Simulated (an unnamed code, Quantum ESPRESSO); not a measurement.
# Ni(111), 5 layers: vacuum level and surface dipole, part 3 of 6

Aim: the work function of each face of Ni(111), 5 layers, and how it moves with functional, pseudopotentials and boundary condition.

Quantum ESPRESSO 7.5; plane-wave DFT, PBE, GBRV ultrasoft pseudopotentials; geometry and cross-check by the unnamed code with PAW datasets.

So far. Step 4 (Electrostatic potential): The vacuum is flat to 0.5 meV/Å, so its level is well defined. Inside the slab the curve depends on the local part of the pseudopotentials; only the vacuum level has a meaning of its own. Step 5 (Planar and running averages): Where the running mean is not flat inside, average.x's window, rounded to the grid, doesn't match the spacings there.

## Step 6: Density by pp.x

The density shows how far the electrons spill into the vacuum.

Contents of rho.in:

```
&inputpp
  prefix = 'scf'
  outdir = './out'
  filplot = 'rho.dat'
  plot_num = 0
/
```

On the command line:

```
> OMP_NUM_THREADS=1 mpirun -n 8 pp.x -in rho.in > rho.out
```

The log of the run:

```text
[banner, memory and clock lines left out]
Program POST-PROC v.7.5 starts

          URL

     ./out/scf.save/

     IMPORTANT: XC functional enforced from input :
     Exchange-correlation= PBE
                           (   1   4   3   4   0   0   0)
     Any further DFT definition will be discarded
     Please, verify this is what you really want

     Check: negative core charge=   -0.000016

     negative rho (up, down):  2.609E-04 3.448E-04

     Calling punch_plot, plot_num =   0
     Writing data to file  rho.dat
     Message from routine chdens:
     namelist plot not found or invalid, exiting
```

Hardware: 8 MPI ranks of Arm Neoverse V2, shared host.

Numbers from this step:

- electrons by integration: 90.00 e

Mean over planes. Table of valence density, planar mean by z:

```csv
z (Å),"valence density, planar mean (e/Å³)"
4.5,1.8e-4
5.0,6.6e-4
5.5,0.00244
6.0,0.00900
6.5,0.0330
7.0,0.124
7.5,0.805
8.0,4.32
8.5,1.10
9.0,0.304
9.5,0.806
10.0,4.33
10.5,1.10
11.0,0.293
11.5,0.699
12.0,4.26
12.5,1.31
13.0,0.298
13.5,0.620
14.0,4.15
14.5,1.55
15.0,0.311
15.5,0.625
16.0,4.14
16.5,1.59
17.0,0.181
17.5,0.0462
18.0,0.0125
18.5,0.00342
19.0,9.3e-4
19.5,2.5e-4
```

Valence density in the ca plane at fractional y = 0.667, with atoms of Ni within 0.2 Å of it. It is the smooth field of the valence electrons, not physical close to the nuclei.

Ten steps, logarithmic in the rise over the least value, from '0' (0 e/Å³) to '9' (39 e/Å³), each cell a mean:
```
00000024642111111111111256311111100000000000
00000037973111110011111489621111000000000000
00000048984101110011111599721110000000000000
00000037863111110011111478521111000000000000
00000013331111111112111233211111100000000000
00000011111112211123211111111222100000000000
00000001111123321123211111111232100000000000
00000011211112211122211122111222100000000000
```
Columns run along c (16.0 Å, from fractional 0.21 to 0.87 of the cell), rows up along a (2.5 Å). Atoms in or near the plane, at fractional coordinates: Ni at (0.33, 0.67), Ni at (0.58, 0.67).

The density integrates to 90.000 electrons, as the 90 of the input ask.

## Step 7: Projected density of states

Projections on atomic orbitals tell which layers and orbitals hold the states near the zero of energy.

Contents of pdos.in:

```
&projwfc
  prefix = 'scf'
  outdir = './out'
  filpdos = 'pdos'
  Emin = -3.341
  Emax = 8.659
  DeltaE = 0.1
  ngauss = 0
  degauss = 0.01
/
```

On the command line:

```
> OMP_NUM_THREADS=1 mpirun -n 8 projwfc.x -in pdos.in > pdos.out
```

The log of the run:

```text
[banner, memory and clock lines left out]
Program PROJWFC v.7.5 starts

          URL

     ./out/scf.save/

     IMPORTANT: XC functional enforced from input :
     Exchange-correlation= PBE
                           (   1   4   3   4   0   0   0)
     Any further DFT definition will be discarded
     Please, verify this is what you really want

     Check: negative core charge=   -0.000016

     negative rho (up, down):  2.609E-04 3.448E-04

     Gaussian broadening (read from input): ngauss,degauss=   0    0.010000

     Calling projwave ....
     one sub-group per band group will be used

     linear algebra parallelized on   4 procs

  Problem Sizes
  natomwfc =           65
  nx       =           33
  nbnd     =           54
  nkstot   =           38
  npwx     =          506
  nkb      =           90

     Atomic states used for projection
     (read from pseudopotential files):

     state #   1: atom   1 (Ni ), wfc  1 (l=0 m= 1)
     state #   2: atom   1 (Ni ), wfc  2 (l=1 m= 1)
     state #   3: atom   1 (Ni ), wfc  2 (l=1 m= 2)
     state #   4: atom   1 (Ni ), wfc  2 (l=1 m= 3)
     state #   5: atom   1 (Ni ), wfc  3 (l=2 m= 1)
     state #   6: atom   1 (Ni ), wfc  3 (l=2 m= 2)
     state #   7: atom   1 (Ni ), wfc  3 (l=2 m= 3)
     state #   8: atom   1 (Ni ), wfc  3 (l=2 m= 4)
     state #   9: atom   1 (Ni ), wfc  3 (l=2 m= 5)
     state #  10: atom   1 (Ni ), wfc  4 (l=0 m= 1)
     state #  11: atom   1 (Ni ), wfc  5 (l=1 m= 1)
     state #  12: atom   1 (Ni ), wfc  5 (l=1 m= 2)
     state #  13: atom   1 (Ni ), wfc  5 (l=1 m= 3)
     state #  14: atom   2 (Ni ), wfc  1 (l=0 m= 1)
     state #  15: atom   2 (Ni ), wfc  2 (l=1 m= 1)
     state #  16: atom   2 (Ni ), wfc  2 (l=1 m= 2)
     state #  17: atom   2 (Ni ), wfc  2 (l=1 m= 3)
     state #  18: atom   2 (Ni ), wfc  3 (l=2 m= 1)
     state #  19: atom   2 (Ni ), wfc  3 (l=2 m= 2)
     state #  20: atom   2 (Ni ), wfc  3 (l=2 m= 3)
     state #  21: atom   2 (Ni ), wfc  3 (l=2 m= 4)
     state #  22: atom   2 (Ni ), wfc  3 (l=2 m= 5)
     state #  23: atom   2 (Ni ), wfc  4 (l=0 m= 1)
     state #  24: atom   2 (Ni ), wfc  5 (l=1 m= 1)
     state #  25: atom   2 (Ni ), wfc  5 (l=1 m= 2)
     state #  26: atom   2 (Ni ), wfc  5 (l=1 m= 3)
     state #  27: atom   3 (Ni ), wfc  1 (l=0 m= 1)
     state #  28: atom   3 (Ni ), wfc  2 (l=1 m= 1)
     state #  29: atom   3 (Ni ), wfc  2 (l=1 m= 2)
     state #  30: atom   3 (Ni ), wfc  2 (l=1 m= 3)
     state #  31: atom   3 (Ni ), wfc  3 (l=2 m= 1)
     state #  32: atom   3 (Ni ), wfc  3 (l=2 m= 2)
     state #  33: atom   3 (Ni ), wfc  3 (l=2 m= 3)
     state #  34: atom   3 (Ni ), wfc  3 (l=2 m= 4)
     state #  35: atom   3 (Ni ), wfc  3 (l=2 m= 5)
     state #  36: atom   3 (Ni ), wfc  4 (l=0 m= 1)
     state #  37: atom   3 (Ni ), wfc  5 (l=1 m= 1)
     state #  38: atom   3 (Ni ), wfc  5 (l=1 m= 2)
     state #  39: atom   3 (Ni ), wfc  5 (l=1 m= 3)
     state #  40: atom   4 (Ni ), wfc  1 (l=0 m= 1)
     state #  41: atom   4 (Ni ), wfc  2 (l=1 m= 1)
     state #  42: atom   4 (Ni ), wfc  2 (l=1 m= 2)
     state #  43: atom   4 (Ni ), wfc  2 (l=1 m= 3)
     state #  44: atom   4 (Ni ), wfc  3 (l=2 m= 1)
     state #  45: atom   4 (Ni ), wfc  3 (l=2 m= 2)
     state #  46: atom   4 (Ni ), wfc  3 (l=2 m= 3)
     state #  47: atom   4 (Ni ), wfc  3 (l=2 m= 4)
     state #  48: atom   4 (Ni ), wfc  3 (l=2 m= 5)
     state #  49: atom   4 (Ni ), wfc  4 (l=0 m= 1)
     state #  50: atom   4 (Ni ), wfc  5 (l=1 m= 1)
     state #  51: atom   4 (Ni ), wfc  5 (l=1 m= 2)
     state #  52: atom   4 (Ni ), wfc  5 (l=1 m= 3)
     state #  53: atom   5 (Ni ), wfc  1 (l=0 m= 1)
     state #  54: atom   5 (Ni ), wfc  2 (l=1 m= 1)
     state #  55: atom   5 (Ni ), wfc  2 (l=1 m= 2)
     state #  56: atom   5 (Ni ), wfc  2 (l=1 m= 3)
     state #  57: atom   5 (Ni ), wfc  3 (l=2 m= 1)
     state #  58: atom   5 (Ni ), wfc  3 (l=2 m= 2)
     state #  59: atom   5 (Ni ), wfc  3 (l=2 m= 3)
     state #  60: atom   5 (Ni ), wfc  3 (l=2 m= 4)
     state #  61: atom   5 (Ni ), wfc  3 (l=2 m= 5)
     state #  62: atom   5 (Ni ), wfc  4 (l=0 m= 1)
     state #  63: atom   5 (Ni ), wfc  5 (l=1 m= 1)
     state #  64: atom   5 (Ni ), wfc  5 (l=1 m= 2)
     state #  65: atom   5 (Ni ), wfc  5 (l=1 m= 3)

[... projections of each state ...]
Lowdin Charges:

     Atom #   1: total charge =  17.9388, s =  2.5065, p =  6.9212, d =  8.5111,
                 spin up      =   9.3342, s =  1.2496,
                 spin up      =   9.3342, p =  3.4312, pz=  1.1118, px=  1.1597, py=  1.1597,
                 spin up      =   9.3342, d =  4.6534, dz2=  0.9377, dxz=  0.9409, dyz=  0.9409, dx2-y2=  0.9169, dxy=  0.9169,
                 spin down    =   8.6046, s =  1.2569,
                 spin down    =   8.6046, p =  3.4900, pz=  1.1300, px=  1.1800, py=  1.1800,
                 spin down    =   8.6046, d =  3.8577, dz2=  0.7305, dxz=  0.8241, dyz=  0.8241, dx2-y2=  0.7395, dxy=  0.7395,
                 polarization =   0.7296, s = -0.0073, p = -0.0588, d =  0.7956,
     Atom #   2: total charge =  17.9846, s =  2.4497, p =  7.0693, d =  8.4656,
                 spin up      =   9.3584, s =  1.2199,
                 spin up      =   9.3584, p =  3.5089, pz=  1.1726, px=  1.1681, py=  1.1681,
                 spin up      =   9.3584, d =  4.6296, dz2=  0.9096, dxz=  0.9352, dyz=  0.9352, dx2-y2=  0.9247, dxy=  0.9247,
                 spin down    =   8.6262, s =  1.2297,
                 spin down    =   8.6262, p =  3.5604, pz=  1.1887, px=  1.1859, py=  1.1859,
                 spin down    =   8.6262, d =  3.8360, dz2=  0.7396, dxz=  0.7848, dyz=  0.7848, dx2-y2=  0.7634, dxy=  0.7634,
                 polarization =   0.7322, s = -0.0098, p = -0.0516, d =  0.7935,
     Atom #   3: total charge =  17.9676, s =  2.4504, p =  7.0496, d =  8.4676,
                 spin up      =   9.3280, s =  1.2206,
                 spin up      =   9.3280, p =  3.4985, pz=  1.1651, px=  1.1667, py=  1.1667,
                 spin up      =   9.3280, d =  4.6089, dz2=  0.9178, dxz=  0.9248, dyz=  0.9248, dx2-y2=  0.9208, dxy=  0.9208,
                 spin down    =   8.6396, s =  1.2297,
                 spin down    =   8.6396, p =  3.5512, pz=  1.1843, px=  1.1834, py=  1.1834,
                 spin down    =   8.6396, d =  3.8587, dz2=  0.7181, dxz=  0.8005, dyz=  0.8005, dx2-y2=  0.7698, dxy=  0.7698,
                 polarization =   0.6885, s = -0.0091, p = -0.0527, d =  0.7502,
     Atom #   4: total charge =  17.9846, s =  2.4497, p =  7.0693, d =  8.4656,
                 spin up      =   9.3584, s =  1.2199,
                 spin up      =   9.3584, p =  3.5089, pz=  1.1726, px=  1.1681, py=  1.1681,
                 spin up      =   9.3584, d =  4.6296, dz2=  0.9096, dxz=  0.9352, dyz=  0.9352, dx2-y2=  0.9247, dxy=  0.9247,
                 spin down    =   8.6262, s =  1.2297,
                 spin down    =   8.6262, p =  3.5604, pz=  1.1887, px=  1.1859, py=  1.1859,
                 spin down    =   8.6262, d =  3.8360, dz2=  0.7396, dxz=  0.7848, dyz=  0.7848, dx2-y2=  0.7634, dxy=  0.7634,
                 polarization =   0.7322, s = -0.0098, p = -0.0516, d =  0.7935,
     Atom #   5: total charge =  17.9388, s =  2.5065, p =  6.9212, d =  8.5111,
                 spin up      =   9.3342, s =  1.2496,
                 spin up      =   9.3342, p =  3.4312, pz=  1.1118, px=  1.1597, py=  1.1597,
                 spin up      =   9.3342, d =  4.6534, dz2=  0.9377, dxz=  0.9409, dyz=  0.9409, dx2-y2=  0.9169, dxy=  0.9169,
                 spin down    =   8.6046, s =  1.2569,
                 spin down    =   8.6046, p =  3.4900, pz=  1.1300, px=  1.1800, py=  1.1800,
                 spin down    =   8.6046, d =  3.8577, dz2=  0.7305, dxz=  0.8241, dyz=  0.8241, dx2-y2=  0.7395, dxy=  0.7395,
                 polarization =   0.7296, s = -0.0073, p = -0.0588, d =  0.7956,
     Spilling Parameter:   0.0021
```

Hardware: 8 MPI ranks.

Read from the output:

* spilling of the projection: 0.0021

Projected DOS an atom, spin up over height of the atomic layer and energy from the Fermi level. Columns are the atomic layers from the bottom up.

Ten even steps from '_' (0.03 states/eV) to '@' (2.09 states/eV), each cell a mean:
```
__________
__________
__________
__________
----------
@@%%##%%@@
##******##
##==++==##
@@##**##@@
++******++
--==++==--
--==--==--
::++==++::
..--::--..
__......__
__________
__________
__________
__________
__________
__________
__________
```
Columns: height of the atomic layer (Å) from 8.03 to 16.1; rows upwards: energy from the Fermi level (eV) from -8.00 to 1.40.

Projected DOS an atom, spin dn over height of the atomic layer and energy from the Fermi level. Columns are the atomic layers from the bottom up.

Ten even steps from '_' (0.03 states/eV) to '@' (1.76 states/eV), each cell a mean:
```
..______..
..______..
++++++++++
@@%%##%%@@
%%******%%
##++##++##
@@##**##@@
%%######%%
==++**++==
==========
::======::
::======::
..::::::..
..........
__________
__________
__________
__________
__________
__________
__________
__________
```
Columns: height of the atomic layer (Å) from 8.03 to 16.1; rows upwards: energy from the Fermi level (eV) from -8.00 to 1.40.

The atomic orbitals miss 0.2 % of the occupied states; for empty states the projections can miss much more.

[end of part 3 of 6]

[Logs are printed without paths, hosts, clocks, repeated set-up lines and the standing remarks that a program may print on its own settings, such as how far it seeks lower states.]

[Hosts, paths, dates, database ids (printed as entryN), source tags and the programs' standing remarks are cut or masked in the printed files.]

[Maps of the electrostatic potential energy from the unnamed code leave out the sawtooth potential of an applied field or a dipole correction, so their vacuum need not be flat; planar profiles and work functions include it.]
